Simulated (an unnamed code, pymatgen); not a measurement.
# What cell gives these lines?

A single-phase powder gives the lines below with neutrons of λ = 1.622 Å. Its formula is GaCu2SnSe4. Its calculated density is 5.57 g/cm³.

The pattern is calculated, not measured: kinematic powder neutron diffraction, constant wavelength, bound coherent scattering lengths of natural elements, Lorentz factor 1/(sin² θ cos θ), nuclear scattering alone (pymatgen; isotropic B of 0.19 Å² (Sn), 0.32 Å² (Se), 0.28 Å² (Ga) and 0.25 Å² (Cu)). In this Laue class inequivalent planes fall at the same angle; a line is named by one strong member, which may differ between radiations. Listed are lines of intensity 1 or more between 10° and 50°.

```
2θ (°)      I
16.120    1.1
18.236    3.7
28.371  100.0
37.983    4.6
40.365    1.7
44.801    3.5
47.067   73.9
47.404   35.3
```

**Task.** Index the lines, give the cell and say what the absences tell of the space group.

The lines index on tetragonal axes, where 1/d² = (h² + k²)/a² + l²/c². Least squares over the listed lines gives 1/a² = 0.030709 and 1/c² = 0.007472 Å⁻².

| 2θ (°) | 1/d² obs | hkl | 1/d² calc |
| --- | --- | --- | --- |
| 16.120 | 0.02989 | 002 | 0.02989 |
| 18.236 | 0.03818 | 101 | 0.03818 |
| 28.371 | 0.09131 | 112 | 0.09131 |
| 37.983 | 0.16102 | 211 | 0.16102 |
| 40.365 | 0.18098 | 114 | 0.18098 |
| 44.801 | 0.22079 | 213 | 0.22080 |
| 47.067 | 0.24240 | 204 | 0.24239 |
| 47.404 | 0.24568 | 220 | 0.24567 |

Cell: a = 5.7064 Å, c = 11.5683 Å; volume 376.7 Å³.

All indices obey h+k+l=2n, so the lattice is body-centred (I). The space group sets no further condition on zones or rows. Absences alone leave I4, I-4, I4/m, I422, I4mm, I-4m2, I-42m and I4/mmm; intensities must choose among them.

Z = ρV/(1.6605 M) = 5.57 × 376.7/(1.6605 × 631.37) = 2.00, so Z = 2.

Structure used (GaCu₂SnSe₄, I-4 (no. 82)):

```
site  atom       x       y       z
  2b    Sn     1/2     1/2       0
  8g    Se  0.7750  0.2187  0.1348
  2c    Ga       0     1/2     1/4
  2a    Cu       0       0       0
  2d    Cu     1/2       0     1/4
```

A made-up structure: cell and coordinates come from a PBEsol relaxation of a made-up starting structure.

Run times and hardware (GaCu2SnSe4), all on 4 threads of Intel Xeon Platinum 8488C (Sapphire Rapids), shared host:

| program | run | level | atoms | k-mesh | cutoff | wall time |
| --- | --- | --- | --- | --- | --- | --- |
| pymatgen | neutron powder pattern | – | – | – | – | 1.9 s |
| unnamed code | cell relaxation | PBEsol, spin-polarised | 8 | 7×7×7 | 420 eV | 3.3 min |

[Logs are printed without paths, hosts, clocks, repeated set-up lines and the standing remarks that a program may print on its own settings, such as how far it seeks lower states.]

[A formula made up here can match a known compound.]
